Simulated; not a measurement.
# The black phosphorene bilayer (AB) under a gate, part 2 of 2

Wanted: Fermi level and gate voltage of the black phosphorene bilayer (AB) as it is charged.

Plane-wave DFT, PBE-D3(BJ), built-in PAW.

So far. Step 9 (Gated layer, added electrons -10×10¹³ per cm²): Against the uncharged case this takes -5.86 V.

## Step 11: Relaxing the charged layer, added electrons -10×10¹³ per cm²

This step: plane-wave DFT, PBE-D3(BJ), built-in PAW.

The charged layer is pulled towards the gate and its bonds change, so the atoms are relaxed with one height held.

Input file input.yaml:

```yaml
crystal:
  lattice:
    - [4.3201100817, 0.0, 0.0]
    - [0.0, 3.3061794211, 0.0]
    - [0.0, 0.0, 44.9381342723]
  atoms:
    - { symbol: P, position: [0.0794160271, 0.0, 0.4194655676] }
    - { symbol: P, position: [0.4226889962, 0.5, 0.4194774003] }
    - { symbol: P, position: [0.9233986119, 0.0, 0.4671880254] }
    - { symbol: P, position: [0.5786526742, 0.5, 0.4672020784] }
    - { symbol: P, position: [0.0766013881, 0.5, 0.5328119746] }
    - { symbol: P, position: [0.4213473258, 0.0, 0.5327979216] }
    - { symbol: P, position: [0.9205839729, 0.5, 0.5805344324] }
    - { symbol: P, position: [0.5773110038, 0.0, 0.5805225997] }
  periodic: [true, true, false]
  symmetry: { detect: true }
total_charge: 0.142831
kpoints:
  mp_grid: { grid: [12, 16, 1] }
hamiltonian:
  xc: pbe
  dispersion: d3bj
scf:
  occupations: { method: fermi_dirac, width: 0.05 }
  convergence: { dr2_threshold: 1.0e-09 }
relax:
  f_tol: 0.003
  max_steps: 50
  constraints: [{ site: 4, fix: z }]
external_charges:
  - { charge: 0, barrier: 10, axis: 3, height: 28.588, sigma: 0.25 }
  - { charge: -0.142831, axis: 3, height: 30.088, sigma: 0.33 }
output:
  write_potential: true
  write_density: true
  volumetric_format: npy
```

On the command line:

```
dft run input.yaml --threads 8 --pin off --max-ram 12288MiB --backend cpu --events-out ev --progress --plain --runs-dir out
```

The job ended after 1.8 min (8 threads of Arm Neoverse V1, shared host; peak memory 1.9 GiB; 14 min of CPU time).

The steps of the relaxation:

| step | energy less that of the first step (eV) | largest force component (eV/Å) |
| --- | --- | --- |
| 1 | 0.0000 | 0.0500 |
| 2 | 0.0045 | 0.0728 |
| 3 | -0.0010 | 0.0354 |
| 4 | -0.0013 | 0.0289 |
| 5 | -0.0013 | 0.0231 |
| 6 | -0.0014 | 0.0012 |

Relaxation step 2 was tried and not accepted.

The run keeps the 2 symmetry operations that it works with, so distortions that break them were not tested.

The atoms that moved most (Å):

```
atom      dx     dy      dz  length
  P3  -0.004  0.000   0.041   0.041
  P4  -0.003  0.000   0.040   0.040
  P1  -0.003  0.000   0.039   0.040
  P2  -0.004  0.000   0.039   0.039
  P8   0.003  0.000  -0.006   0.007
  P6   0.001  0.000  -0.006   0.007
  P5   0.005  0.000   0.000   0.005
```

The relaxed structure:

```xyz
8
Lattice="4.3201 0.0000 0.0000 0.0000 3.3062 0.0000 0.0000 0.0000 44.9381" Properties=species:S:1:pos:R:3
P     0.3402    0.0000   18.8895
P     1.8221    1.6531   18.8895
P     3.9854    0.0000   21.0355
P     2.4969    1.6531   21.0356
P     0.3362    1.6531   23.9436
P     1.8215    0.0000   23.9365
P     3.9813    1.6531   26.0869
P     2.4969    0.0000   26.0814
```

This step gave:

```yaml
energy_at_zero_smearing: -6046.6908 eV
potential_beyond_the_upper_barrier_and_gate_less_the_barrier_from_the_fermi_level: 9.865 eV
```

The relaxation took 6 steps and lowered the energy by 0.0014 eV; the largest force on the free atoms ends at 0.0012 eV/Å.

## Step 12: Relaxing the charged layer, added electrons 10×10¹³ per cm²

input.yaml, as its differences from that of step 11:

```diff
@@ -16,3 +16,3 @@
   symmetry: { detect: true }
-total_charge: 0.142831
+total_charge: -0.142831
 kpoints:
@@ -31,3 +31,3 @@
   - { charge: 0, barrier: 10, axis: 3, height: 28.588, sigma: 0.25 }
-  - { charge: -0.142831, axis: 3, height: 30.088, sigma: 0.33 }
+  - { charge: 0.142831, axis: 3, height: 30.088, sigma: 0.33 }
 output:
```

Wall time 2.3 min (8 threads); peak memory 1.9 GiB; 18 min of CPU time.

The steps of the relaxation:

| step | energy less that of the first step (eV) | largest force component (eV/Å) |
| --- | --- | --- |
| 1 | 0.0000 | 0.0853 |
| 2 | -0.0022 | 0.0690 |
| 3 | -0.0035 | 0.0197 |
| 4 | -0.0039 | 0.0154 |
| 5 | -0.0041 | 0.0140 |
| 6 | -0.0042 | 0.0121 |
| 7 | -0.0042 | 0.0060 |
| 8 | -0.0042 | 0.0044 |
| 9 | -0.0042 | 0.0027 |

Forces are held to the 2 operations that the run works with; a distortion that breaks them can't arise in this run.

The atoms that moved most (Å):

| atom | dx | dy | dz | length |
| --- | --- | --- | --- | --- |
| P8 | -0.064 | 0.000 | -0.055 | 0.084 |
| P6 | -0.056 | 0.000 | -0.057 | 0.080 |
| P1 | 0.062 | 0.000 | -0.019 | 0.065 |
| P2 | 0.062 | 0.000 | -0.017 | 0.065 |
| P3 | 0.062 | 0.000 | -0.015 | 0.064 |
| P5 | -0.063 | 0.000 | 0.000 | 0.063 |
| P7 | -0.061 | 0.000 | -0.009 | 0.062 |
| P4 | 0.058 | 0.000 | -0.011 | 0.059 |

The relaxed structure:

```xyz
8
Lattice="4.3201 0.0000 0.0000 0.0000 3.3062 0.0000 0.0000 0.0000 44.9381" Properties=species:S:1:pos:R:3
P     0.4055    0.0000   18.8310
P     1.8885    1.6531   18.8337
P     4.0510    0.0000   20.9800
P     2.5580    1.6531   20.9838
P     0.2676    1.6531   23.9436
P     1.7642    0.0000   23.8859
P     3.9158    1.6531   26.0787
P     2.4298    0.0000   26.0327
```

Numbers from this step:

- energy at zero smearing: -6047.8774 eV
- potential beyond the upper barrier and gate, less the barrier, from the Fermi level: -1.389 eV

The relaxation took 9 steps and lowered the energy by 0.0042 eV; the largest force on the free atoms ends at 0.0027 eV/Å.

## Step 13: The same run with other settings

A run with a changed input: it repeats the earlier run at 1 × 10¹³ added electrons per cm² with scf.occupations.method from fermi_dirac to cold and scf.occupations.width from 0.02585 to 0.005.

input.yaml, the sections that differ from step 12:

```yaml
total_charge: -0.014283
kpoints:
  mp_grid: { grid: [32, 44, 1] }
scf:
  occupations: { method: cold, width: 0.005 }
  convergence: { dr2_threshold: 1.0e-10 }
output:
  forces: true
  eigenvalues: true
  write_potential: true
  write_density: true
  volumetric_format: npy
external_charges:
  - { charge: 0, barrier: 10, axis: 3, height: 28.588, sigma: 0.25 }
  - { charge: 0.014283, axis: 3, height: 30.088, sigma: 0.33 }
# crystal, hamiltonian: as in step 12
# relax: removed
```

Elapsed: 3 min, on 8 threads; peak memory 5.3 GiB; 24 min of CPU time.

Numbers from this step:

- potential beyond the upper barrier and gate, less the barrier, from the Fermi level: 3.388 eV

Force by atom:

```csv
atom,x (eV/Å),y (eV/Å),z (eV/Å),size
P1,0.002,0.000,-0.009,0.009
P2,-0.002,0.000,-0.009,0.009
P3,0.001,0.000,0.007,0.007
P4,-0.002,0.000,0.007,0.007
P5,-0.011,0.000,-0.008,0.014
P6,0.011,0.000,-0.009,0.014
P7,0.012,0.000,-0.111,0.112
P8,-0.012,0.000,-0.112,0.112
```

```csv
quantity,this run,earlier run,difference
"potential beyond the upper barrier and gate, less the barrier, from the Fermi level (eV)",3.388,3.397,-0.0083
```

Nothing in the table moves by 0.01 in its unit. The run took 12 SCF cycles against 13.

## Step 14: Varying the input

An input spoilt on purpose, to show how the run answers: it repeats the earlier run at 1 × 10¹³ added electrons per cm² with scf.occupations from method: fermi_dirac, width: 0.02585 removed, and scf.max_iter set to 100.

input.yaml, as its differences from that of step 13:

```diff
@@ -23,4 +23,4 @@
 scf:
-  occupations: { method: cold, width: 0.005 }
   convergence: { dr2_threshold: 1.0e-10 }
+  max_iter: 100
 output:
```

Wall time 0.02 s (8 threads); peak memory 0.026 GiB.

The input was rejected at the start.

The program's message: “Error: YAML parse error: `scf.occupations.method` is required: fixed only where the cell keeps a band gap throughout the run, explicit beside scf.occupations.values (under evaluate: without them), els …”

The fault put into the input: no occupation method.

## Step 15: Outcome

| Property | Result |
| --- | --- |
| gap with uncharged gates | 0.131 eV |
| gate voltage at 10×10¹³ holes per cm² | -5.86 V |
| gate voltage at 10×10¹³ electrons per cm² | +5.38 V |
| total capacitance near 6.5×10¹³ holes per cm² | 2.80 µF/cm² |

Putting 10×10¹³ holes per cm² on the layer takes -5.86 V on the gate; how far the Fermi level moves against the bands is taken for single layers without spin and with an even electron count alone. Plates 4 Å apart would give 2.21 µF/cm² in vacuum; the computed total runs from 2.4 to 3.08 µF/cm². A value over that of the plates means that the screening charge has its centre outside the outer atoms; a low density of states works the other way. The smearing of 0.02585 eV is not small against the gap, so carriers at low density are thermal. Few carriers sample few k-points, so the slopes at the lowest densities depend on the mesh and on the temperature. The gates are charged sheets behind model barriers, not atoms.

[Logs are printed without paths, hosts, clocks, repeated set-up lines and the standing remarks that a program may print on its own settings, such as how far it seeks lower states.]

[Hosts, paths, dates, database ids (printed as entryN), source tags and the programs' standing remarks are cut or masked in the printed files.]

[Maps of the electrostatic potential energy from the program leave out the sawtooth potential of an applied field or a dipole correction, so their vacuum need not be flat; planar profiles and work functions include it.]
